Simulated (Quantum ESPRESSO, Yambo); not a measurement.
An input for Yambo 5.3.0 (TlSe (GaSe-type monolayer)):

```
HF_and_locXC
gw0
dyson
cohsex
em1s
rim_cut
rim_w
RandQpts= 3000000
RandGvec= 100 RL
CUTGeo= "slab z"
RandGvecW= 9 RL
EXXRLvcs= 104 Ry
VXCRLvcs= 416 Ry
Chimod= "HARTREE"
% BndsRnXs
 1 | 124 |
%
NGsBlkXs= 5 Ry
% LongDrXs
 1 | 1 | 0 |
%
% GbndRnge
 1 | 124 |
%
DysSolver= "n"
ExtendOut
% QPkrange
 2 | 2 | 44 | 47 |
 1 | 1 | 44 | 47 |
%
```

```sh
OMP_NUM_THREADS=1 mpirun -n 4 yambo -F gw4.in -J gw4 -C gw4 > gw4.log
```

The stored states that it reads are on a 6×6×1 mesh. The cell holds 4 atoms: 2 Tl and 2 Se. Its edges and angles: a = 4.243 Å, b = 4.243 Å, c = 19.000 Å, α = 90.0°, β = 90.0°, γ = 120.0°. Vacuum lies along c.

Q: How long will it take on 4 MPI ranks of Arm Neoverse V1, shared host, and how much memory?

It took 13 min; on shared hardware allow 6.3 min to 25 min. Peak host memory was 9 GiB.

The screening grows as filled bands × empty bands × pairs of k points, times the square of the screening basis for the matrix.

[Paths, hosts, dates, memory and timing lines, banners, echoed tables and standing remarks are left out of the program output.]

[Logs are printed without paths, hosts, clocks, repeated set-up lines and the standing remarks that a program may print on its own settings, such as how far it seeks lower states.]

[Runs of the session that timed out or met a known fault of the program may be left out.]

[Hosts, paths, dates, database ids (printed as entryN), source tags and the programs' standing remarks are cut or masked in the printed files.]

[This study's Quantum ESPRESSO runs used version 7.5.]
